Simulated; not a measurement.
# AsP (honeycomb bilayer): band gap by G0W0 on PBE

Wanted: the gap of AsP (honeycomb bilayer) with a many-body correction, and the time that it takes.

Main program and level: unnamed code; PBE, then G0W0 on it, plane waves, PAW.

### 1. Set-up

The cell holds 4 atoms: 2 P and 2 As. Cell: a = 3.440 Å, b = 3.440 Å, c = 39.100 Å, α = 90.0°, β = 90.0°, γ = 120.0°. Regions: layer 1 (PAs-hc), 2 atoms (1 P and 1 As); layer 2 (PAs-hc), 2 atoms (1 P and 1 As). Vacuum lies along c.

The start is a generated structure, not a measured one. At the settings of the band run the largest force is still 0.11 eV/Å. The Coulomb interaction is cut off across the vacuum.

### 2. Relaxing the structure

The structure is relaxed first.

This step: DFT, PBE-D3(BJ), plane waves, PAW; PAW set soft_1.

File input.yaml:

```yaml
crystal:
  lattice:
    - [3.44, 0.0, 0.0]
    - [-1.72, 2.979127389, 0.0]
    - [0.0, 0.0, 39.1]
  atoms:
    - { symbol: P, position: [0.3333333333, 0.6666666667, 0.4578005116] }
    - { symbol: As, position: [0.6666666667, 0.3333333333, 0.4240409208] }
    - { symbol: P, position: [0.0, 0.0, 0.5759590792] }
    - { symbol: As, position: [0.6666666667, 0.3333333333, 0.5421994884] }
  periodic: [true, true, false]
kpoints:
  mp_grid: { grid: [9, 9, 1] }
hamiltonian:
  xc: pbe
  dispersion: d3bj
  pseudopotentials: { kind: paw, paw: { folder: soft_1 } }
scf:
  occupations: { method: fermi_dirac, width: 0.02 }
relax:
  f_tol: 0.01
  max_steps: 100
  cell: {}
output:
  write_density: true
  write_potential: true
  elf: true
  volumetric_format: npy
```

Run with:

```sh
$ dft run input.yaml --threads 4 --pin off --max-ram 17510MiB --backend cpu --events-out ev --progress --plain --runs-dir out
```

Numbers of over 12 decimals in the logs are rounded to 6 here.

What it wrote:

```text
Engine: dft, aarch64-unknown-linux-gnu
Pseudopotentials: kind: paw
Pseudopotential: P, paw, valence charge 5, recommended cutoff 420 eV (normal), soft_1/P.paw
Pseudopotential: As, paw, valence charge 15, recommended cutoff 420 eV (normal), soft_1/As.paw
Functional definition: PBE
  parameter kappa = 0.804
  parameter beta = 0.066725
  exchange = pbe_x(kappa = kappa, mu = beta*pi^2/3)
  correlation = pbe_c(beta = beta)
Crystal: 4 atoms, lattice volume = 400.705 Å³
Basis set: ecut = 420 eV, 7799 PW (Γ), exchange–correlation on 48×48×540 points (8 copies of the dense FFT grid, shifted against one another)
Bands: 24, of which v1, the nominal top of the filled ones, is band 20 counted from 1 (19 counted from 0)
Symmetry: 6 space group operations
Space group: P3m1 (ITA 156), of the structure as read, at distance tolerance 7.4e-5 Å
k-points: 12 of 81 (time reversal used)
Non-local potential: P, projectors of the file, l = 0: 2, l = 1: 2, l = 2: 1
Non-local potential: As, projectors of the file, l = 0: 2, l = 1: 2, l = 2: 3, l = 3: 1
PAW form: soft (Blöchl's): semilocal exchange-correlation on the pseudo side does not see the compensation charge
PAW one-centre angular grid: P, 110 points (default); XC on 64 Gauss nodes
PAW one-centre angular grid: As, 590 points (default); XC on 64 Gauss nodes
Initial density: superposition of atomic densities (neutral atoms: chi_scale 0, normalization atom)
Initial wavefunctions: pseudopotential atomic-orbital guess
Functional: x = pbe(κ = 0.804, μ = 0.219515), c = pbe(β = 0.066725)
SCF iter   1: F=—  HF=-11224.660366 eV  |F-HF|=—  |Δ(HF+E_count)|=         —  Δρ=1.55e-2  dr2=1.26e0  ethr=3.10e-3  ⟨swp⟩=13.5  Hψ=2078  notcnv=0
preconditioner: auto → Resta (q_TF=auto, 1.858 Å⁻¹)  ε∞=1.9  [insulator: Δε(μ)=1.164 eV  Ē_g=8.587 eV  σ=0.020 eV  W_gap=1.00  n_scr=22 (ndim 8)  ℏωp=8.3 eV  f_vac=0.738  D(μ)=0.00/eV (n_scr^D=0)  ε∞_Penn≈1.9  vacuum switching on, ρ_ref=5.3e-3 e/Å³]
SCF iter   2: F=—  HF=-11224.647112 eV  |F-HF|=—  |Δ(HF+E_count)|=   1.33e-2  Δρ=9.15e-3  dr2=1.75e0  ethr=3.10e-3  ⟨swp⟩=3.8  Hψ=549  notcnv=0
SCF iter   3: F=—  HF=-11224.528965 eV  |F-HF|=—  |Δ(HF+E_count)|=   1.18e-1  Δρ=6.53e-3  dr2=5.15e-1  ethr=3.10e-3  ⟨swp⟩=3.6  Hψ=546  notcnv=0
SCF iter   4: F=—  HF=-11224.480393 eV  |F-HF|=—  |Δ(HF+E_count)|=   4.86e-2  Δρ=3.11e-3  dr2=1.18e-1  ethr=1.29e-3  ⟨swp⟩=2.7  Hψ=514  notcnv=0
SCF iter   5: F=—  HF=-11224.468827 eV  |F-HF|=—  |Δ(HF+E_count)|=   1.16e-2  Δρ=8.43e-4  dr2=1.28e-2  ethr=2.95e-4  ⟨swp⟩=3.4  Hψ=474  notcnv=0  defer=1
SCF iter   6: F=—  HF=-11224.467864 eV  |F-HF|=—  |Δ(HF+E_count)|=   9.63e-4  Δρ=2.66e-4  dr2=1.99e-4  ethr=3.20e-5  ⟨swp⟩=3.0  Hψ=467  notcnv=0
SCF iter   7: F=—  HF=-11224.468059 eV  |F-HF|=—  |Δ(HF+E_count)|=   1.96e-4  Δρ=7.18e-5  dr2=2.44e-5  ethr=4.97e-7  ⟨swp⟩=3.6  Hψ=733  notcnv=0
SCF iter   8: F=—  HF=-11224.468044 eV  |F-HF|=—  |Δ(HF+E_count)|=   1.56e-5  Δρ=1.58e-5  dr2=1.74e-6  ethr=6.10e-8  ⟨swp⟩=2.9  Hψ=552  notcnv=0
SCF iter   9: F=—  HF=-11224.468044 eV  |F-HF|=—  |Δ(HF+E_count)|=   8.60e-8  Δρ=5.50e-6  dr2=1.18e-7  ethr=4.34e-9  ⟨swp⟩=3.0  Hψ=586  notcnv=0
SCF iter  10: F=-11224.468044 eV  HF=-11224.468044 eV  |F-HF|=1.49e-8  |Δ(HF+E_count)|=   1.17e-7  Δρ=1.76e-6  dr2=1.50e-8  ethr=2.50e-10  ⟨swp⟩=14.4  Hψ=2702  notcnv=0
SCF 1 converged in 10 iterations: F = -11224.468044 eV  dr2 = 1.50e-8
  greatest PAW one-centre occupation: 0.999 electrons in one spin orbital (limit 2), on the As atom at site 3 (counted from 0), in its partial waves of l = 2
relax step   1: F+E_penalty+E_count = -11224.46804410 eV  Δ(F+E_penalty+E_count) = +0.000e0 eV  max|allowed force component| = 5.078e-2 eV/Å  Δτ_max = 0.0000 Å  P = -0.553 N/m  Ω = 400.705 Å³  fix = [c, alpha, beta]  reactions: c +0.000 N/m  (10 SCF iters, dr2 threshold 1.00e-7 eV, accepted)
[...]
relax step   2: F+E_penalty+E_count = -11224.48478952 eV  Δ(F+E_penalty+E_count) = -1.675e-2 eV  max|allowed force component| = 1.362e-1 eV/Å  Δτ_max = 0.1918 Å  P = +0.365 N/m  Ω = 397.386 Å³  energy of the carried Pulay correction = +7.517e-5 eV  fix = [c, alpha, beta]  reactions: c +0.000 N/m  (9 SCF iters, dr2 threshold 3.01e-7 eV, accepted)
[...]
relax step   3: F+E_penalty+E_count = -11224.48697927 eV  Δ(F+E_penalty+E_count) = -2.190e-3 eV  max|allowed force component| = 3.259e-2 eV/Å  Δτ_max = 0.0308 Å  P = +0.145 N/m  Ω = 400.077 Å³  energy of the carried Pulay correction = +1.415e-5 eV  fix = [c, alpha, beta]  reactions: c +0.000 N/m  (7 SCF iters, dr2 threshold 4.00e-7 eV, accepted)
[...]
relax step   4: F+E_penalty+E_count = -11224.48706067 eV  Δ(F+E_penalty+E_count) = -8.140e-5 eV  max|allowed force component| = 1.181e-2 eV/Å  Δτ_max = 0.0064 Å  P = +0.046 N/m  Ω = 400.370 Å³  energy of the carried Pulay correction = +7.548e-6 eV  fix = [c, alpha, beta]  reactions: c +0.000 N/m  (6 SCF iters, dr2 threshold 6.64e-8 eV, accepted)
[...]
relax step   5: F+E_penalty+E_count = -11224.48707713 eV  Δ(F+E_penalty+E_count) = -1.647e-5 eV  max|allowed force component| = 4.315e-4 eV/Å  Δτ_max = 0.0034 Å  P = +0.001 N/m  Ω = 400.605 Å³  energy of the carried Pulay correction = +2.237e-6 eV  fix = [c, alpha, beta]  reactions: c +0.000 N/m  (7 SCF iters, dr2 threshold 8.71e-9 eV, accepted)
[...]
relax step   6: F+E_penalty+E_count = -11224.48707667 eV  Δ(F+E_penalty+E_count) = +4.659e-7 eV  max|allowed force component| = 4.293e-4 eV/Å  Δτ_max = 0.0000 Å  P = +0.002 N/m  Ω = 400.605 Å³  fix = [c, alpha, beta]  reactions: c +0.000 N/m  stress off target by 1.55e-3 N/m on what of the cell is left free  SCF on the basis re-selected at this cell (its energy is not comparable with the rows above)  (10 SCF iters)
basis re-selected at this cell: Δ(F+E_penalty+E_count) = +4.659e-7 eV, ΔP = +0.000 N/m vs the last step (what re-selecting the basis moved, of the pressure what is left beyond the Pulay correction that the steps carried, after the strain that the cell walked since its last selection, with what the two solves' SCF thresholds leave and, on support functions, any second-order correction that the steps lacked; it is no m [...]
SCF converged after 10 iterations
Free energy (F): -11224.487077 eV
Harris-Foulkes:  -11224.487077 eV  (|F-HF|=9.46e-11)
Internal energy: -11224.487077 eV  (E = F + TS)
E sigma→0 (E₀):  -11224.487077 eV
Entropy (-TS):   -0.000000 eV (-0.000 meV/atom)
Fermi energy:    -4.623853 eV
--- Per-component energies (eV) ---
  E_band       = -1035.596851
  E_kinetic    = 327.569423
  E_local      = -106543.207039  (includes V_loc(G=0)·N_el)
  E_nonlocal   = -719.839343
  E_hartree    = 53203.410743
  E_xc         = -284.336860
  E_vxc        = -266.397469  (∫ρ·V_xc dr)
  E_paw        = -5143.481748  (= ΣΔE_a)
  E_vpaw       = -240.543996  (= ΣTr[D̂ρ^β])
  E_aug_tail   = -0.000012  (compensation charges beyond the density's cutoff)
  E_ewald      = 47936.524676
  E_disp       = -1.126917  (pairwise vdW)
  E_smearing   = -0.000000  (= −TS)
  E_closure    = 0.000000  (closes the sum)
  Σ components = -11224.487077   (vs F -11224.487077, Δ=0.00e0)
--- Forces (eV/Å), atoms counted from 1 ---
  atom   1  P      0.00000000    -0.00000000     0.00014039
  atom   2  As    -0.00000000     0.00000000     0.00042933
  atom   3  P      0.00000000     0.00000000    -0.00014728
  atom   4  As     0.00000000     0.00000000    -0.00042217
  max |Σ_I F_I| component: 2.69e-7 eV/Å
--- 2D stress c σ (N/m, compression-positive) ---
        0.001551       0.000000      -0.000000
        0.000000       0.001551      -0.000000
       -0.000000      -0.000000       0.000000
  P = ½ c Tr σ = 0.0016 N/m
--- Band table (eV; the first three rows and the last of 12) ---
  k-point 0: bands = [... 16 lower, -6.0333, -5.5807, -5.5807, -5.0130, -3.1681, -2.4724, -2.2731, -2.2731]
  k-point 1: bands = [... 16 lower, -6.7450, -6.4114, -5.9526, -4.9097, -2.9637, -2.4665, -1.8759, -1.6876]
  k-point 2: bands = [... 16 lower, -7.1128, -6.6480, -6.6101, -5.2473, -3.7870, -3.1401, -1.3584, -1.1470]
  k-point 11: bands = [... 16 lower, -8.2914, -8.0010, -7.4349, -7.2213, -4.0539, -3.4309, -1.3514, -0.8711]
  the weakly bound empty levels are not read free of the cell's end (no_gap_told)
--- Relaxed structure (5 steps of the walk, 5 accepted, 1 SCFs on fresh bases) ---
  F+E_penalty+E_count = -11224.48707667 eV   max|allowed force component| = 4.293e-4 eV/Å   (the final SCF, on the basis selected at the relaxed cell)
  cell:  # Å, volume = 400.6054 Å³
    - [3.439574, 0, 0]
    - [-1.719787, 2.978759, 0]
    - [0, 0, 39.1]
  atoms:
    - { symbol: P, position: [0.333333, 0.666667, 0.463104] }
    - { symbol: As, position: [0.666667, 0.333333, 0.429340] }
    - { symbol: P, position: [-2.3129646347434486e-17, -1.8503717076008875e-17, 0.570607] }
    - { symbol: As, position: [0.666667, 0.333333, 0.536950] }
```

Elapsed: 19 s, on 4 threads of Arm Neoverse V1, shared host; peak memory 0.67 GiB; 72 s of CPU time.

The steps of the relaxation:

| step | energy less that of the first step (eV) | largest force component (eV/Å) | volume (Å³) |
| --- | --- | --- | --- |
| 1 | 0.0000 | 0.0508 | 400.70 |
| 2 | -0.0167 | 0.1362 | 397.39 |
| 3 | -0.0189 | 0.0326 | 400.08 |
| 4 | -0.0190 | 0.0118 | 400.37 |
| 5 | -0.0190 | 0.0004 | 400.61 |
| 6* | -0.0190 | 0.0004 | 400.61 |

Relaxation steps marked * repeat the geometry before them on a plane-wave basis chosen anew for their cell, so energy and pressure can jump there.

The run keeps the 6 symmetry operations that it works with, so distortions that break them were not tested.

| cell as run | before | after | change |
| --- | --- | --- | --- |
| a (Å) | 3.440 | 3.440 | -0.0 % |
| b (Å) | 3.440 | 3.440 | -0.0 % |

The atoms that moved most (Å, along periodic axes as changes of fractional coordinates times the final cell, across vacuum about the mean position):

| atom | dx | dy | dz | length |
| --- | --- | --- | --- | --- |
| P3 | 0.000 | 0.000 | -0.209 | 0.209 |
| P1 | 0.000 | 0.000 | 0.207 | 0.207 |
| As2 | 0.000 | 0.000 | 0.207 | 0.207 |
| As4 | 0.000 | 0.000 | -0.205 | 0.205 |

The relaxed structure:

```xyz
4
Lattice="3.4396 0.0000 0.0000 -1.7198 2.9788 0.0000 0.0000 0.0000 39.1000" Properties=species:S:1:pos:R:3
P     0.0000    1.9858   18.1073
As    1.7198    0.9929   16.7872
P     0.0000    0.0000   22.3107
As    1.7198    0.9929   20.9947
```

### 3. Bands along the symmetry lines

Levels along a band path and on the mesh show where this functional puts the band edges.

This step: DFT, PBE, plane waves, PAW; PAW set soft_1.

The cell differs from the one that the last finished run ended in (c 39.100 → 34.200 Å).

File input.yaml:

```yaml
crystal:
  lattice:
    - [3.4395743765, 0.0, 0.0]
    - [-1.7197871883, 2.9787587883, 0.0]
    - [0.0, 0.0, 34.2]
  atoms:
    - { symbol: P, position: [0.3333333333, 0.6666666667, 0.4578477812] }
    - { symbol: As, position: [0.6666666667, 0.3333333333, 0.4192466198] }
    - { symbol: P, position: [0.0, 0.0, 0.5807533802] }
    - { symbol: As, position: [0.6666666667, 0.3333333333, 0.5422745579] }
  periodic: [true, true, false]
kpoints:
  mp_grid: { grid: [6, 6, 1] }
  band_path:
    path:
      - [0, 0, 0]
      - [0.5, 0, 0]
      - [0.3333333333333, 0.3333333333333, 0]
      - [0, 0, 0]
    npoints: 10
hamiltonian:
  xc: pbe
  pseudopotentials: { kind: paw, paw: { folder: soft_1 } }
scf:
  occupations: { method: fermi_dirac, width: 0.02 }
  n_extra_bands: 5
output:
  eigenvalues: true
  forces: true
  stress: true
  write_density: true
  write_potential: true
  elf: true
  volumetric_format: npy
```

What it wrote:

```text
[...]
Crystal: 4 atoms, lattice volume = 350.402 Å³
Basis set: ecut = 420 eV, 6823 PW (Γ), exchange–correlation on 48×48×480 points (8 copies of the dense FFT grid, shifted against one another)
Bands: 25, of which v1, the nominal top of the filled ones, is band 20 counted from 1 (19 counted from 0)
Symmetry: 6 space group operations
[...]
k-points: 7 of 36 (time reversal used)
[...]
SCF iter   1: F=—  HF=-11223.512535 eV  |F-HF|=—  |Δ(HF+E_count)|=         —  Δρ=1.66e-2  dr2=1.37e0  ethr=3.10e-3  ⟨swp⟩=14.4  Hψ=1305  notcnv=0
[...]
SCF iter  10: F=-11223.317870 eV  HF=-11223.317870 eV  |F-HF|=1.41e-8  |Δ(HF+E_count)|=   1.63e-8  Δρ=2.40e-6  dr2=2.36e-8  ethr=2.50e-10  ⟨swp⟩=21.4  Hψ=1914  notcnv=0
SCF 1 converged in 10 iterations: F = -11223.317870 eV  dr2 = 2.36e-8
[...]
NSCF: frozen V_eff on 31 k-points
WARN: The input density's exchange-correlation potential varies sharply where the density is thin. Do not read a vacuum level from v_tot or v_xc, or from such a field of the output density. On a cell that repeats whose density bears no net charge and no dipole along the vacuum's axis use v_es (v_loc + v_h of the components); under efield.dipole_correction with no amplitude use v_es + v_field, which holds any external [...]
SCF converged after 10 iterations
Free energy (F): -11223.317870 eV
[...]
Internal energy: -11223.317870 eV  (E = F + TS)
E sigma→0 (E₀):  -11223.317870 eV
Entropy (-TS):   -0.000000 eV (-0.000 meV/atom)
Fermi energy:    -4.657187 eV
[...]
--- Forces (eV/Å), atoms counted from 1 ---
  atom   1  P      0.00000000     0.00000000    -0.09970686
  atom   2  As    -0.00000000    -0.00000000    -0.06599681
  atom   3  P     -0.00000000    -0.00000000     0.05726616
  atom   4  As     0.00000000     0.00000000     0.10845130
  max |Σ_I F_I| component: 1.38e-5 eV/Å
--- 2D stress c σ (N/m, compression-positive) ---
        2.077110       0.000000       0.000000
        0.000000       2.077110       0.000000
        0.000000       0.000000       0.000000
  P = ½ c Tr σ = 2.0771 N/m
--- Band table (eV; the first three rows and the last of 7) ---
  k-point 0: bands = [... 16 lower, -6.0249, -5.5681, -5.5681, -5.0048, -3.1606, -2.4621 (-2.4621°), -2.2662, -2.2662, ... 1 higher]
  k-point 1: bands = [... 16 lower, -6.7504, -6.7285, -6.2840, -4.9849, -3.3659, -2.8278, -1.5628 (-1.5628°), -1.1327, ... 1 higher]
  k-point 2: bands = [... 16 lower, -7.6910, -7.2198, -6.7191, -6.0381, -4.3307, -3.3407, -1.9452, -1.2739, ... 1 higher]
  k-point 6: bands = [... 16 lower, -8.2840, -7.9944, -7.4240, -7.2123, -4.0476, -3.4212, -1.3440, -0.8656, ... 1 higher]
  ° read free of the cell's end (the report's vacuum.weakly_bound_levels)
```

Wall time 4.8 s (4 threads); peak memory 0.6 GiB.

This step gave:

```
filled bands                    : 20
gap                             : 0.5464 eV
valence top at                  : k = (0.067, 0.067, 0.000)
conduction bottom at            : k = (0.350, 0.000, 0.000)
least direct gap                : 1.459 eV
cell height                     : 34.2 Å
thickness between outer atoms   : 5.524 Å
ionisation potential (top face) : 5.372 eV
electron affinity (top face)    : 4.825 eV
```

Over mesh and path the gap is 0.546 eV, from k = (0.067, 0.067, 0.000) to k = (0.350, 0.000, 0.000). The least direct gap found is 1.459 eV, at k = (0.250, 0.000, 0.000). The program's warnings for this run: xc potential rough in thin density.

The electronic bands at the labelled points (eV, zero at the top of the highest nominally filled band):

| point | band 17 | band 18 | band 19 | band 20 | band 21 | band 22 | band 23 | band 24 |
| --- | --- | --- | --- | --- | --- | --- | --- | --- |
| Γ | -1.13 | -0.68 | -0.68 | -0.11 | 1.73 | 2.43 | 2.63 | 2.63 |
| halfway | -2.38 | -1.91 | -1.66 | -0.54 | 0.92 | 1.67 | 3.57 | 3.60 |
| M | -3.16 | -2.70 | -2.68 | -1.99 | 0.86 | 1.26 | 2.40 | 2.91 |
| halfway | -3.89 | -3.18 | -2.59 | -1.97 | 1.52 | 2.05 | 2.91 | 3.09 |
| K | -3.39 | -3.10 | -2.53 | -2.32 | 0.84 | 1.47 | 3.55 | 4.03 |
| halfway | -3.55 | -3.12 | -1.55 | -0.58 | 2.04 | 2.42 | 3.04 | 3.27 |
| Γ | -1.13 | -0.68 | -0.68 | -0.11 | 1.73 | 2.43 | 2.63 | 2.63 |

Electrostatic potential energy in the ca plane at fractional y = 0.333, with atoms of As within 0.2 Å of it. With pseudopotentials it is smooth inside the atoms' cores, unlike the true potential.

Values in eV, 5 rows by 16 columns, each cell a mean:
```
  0   0   0   0   0  -1  -6 -17 -12  -3  -3 -16 -14  -3   0   0
  0   0   0   0   0  -1 -10  -2 -14  -2  -6  -7 -12  -3   0   0
  0   0   0   0   0  -1  -6 -16 -13  -3  -3 -16 -14  -3   0   0
  0   0   0   0   0  -1  -2  -6  -8  -6  -2  -5  -7  -7  -1   0
  0   0   0   0   0  -1  -2  -5  -8  -6  -2  -4  -7  -7  -1   0
```
Columns run along c (16.0 Å, from fractional 0.20 to 0.67 of the cell; values clipped at the 3rd and 97th percentile), rows up along a (3.4 Å). Atoms in or near the plane, at fractional coordinates: As at (0.42, 0.67), As at (0.54, 0.67).

Valence density in the ca plane at fractional y = 0.333, with atoms of As within 0.2 Å of it. It is the smooth field of the valence electrons, not physical close to the nuclei.

Values in e/Å³, 5 rows by 16 columns, each cell a mean:
```
 0  0  0  0  0  0  0  2  1  0  0  2  1  0  0  0
 0  0  0  0  0  0  0 19  2  0  0 15  5  0  0  0
 0  0  0  0  0  0  0  3  1  0  0  2  1  0  0  0
 0  0  0  0  0  0  0  0  0  0  0  0  0  0  0  0
 0  0  0  0  0  0  0  0  0  0  0  0  0  0  0  0
```
Columns run along c (16.0 Å, from fractional 0.20 to 0.67 of the cell), rows up along a (3.4 Å). Atoms in or near the plane, at fractional coordinates: As at (0.42, 0.67), As at (0.54, 0.67).

(Part 1 of 2 ends here.)

[Paths, hosts, dates, memory and timing lines, banners, echoed tables and standing remarks are left out of the program output.]

[Logs are printed without paths, hosts, clocks, repeated set-up lines and the standing remarks that a program may print on its own settings, such as how far it seeks lower states.]

[Runs of the session that timed out or met a known fault of the program may be left out.]

[Cells called generated may have been cut or substituted from an entry of the Crystallography Open Database or the Materials Project.]

[Hosts, paths, dates, database ids (printed as entryN), source tags and the programs' standing remarks are cut or masked in the printed files.]
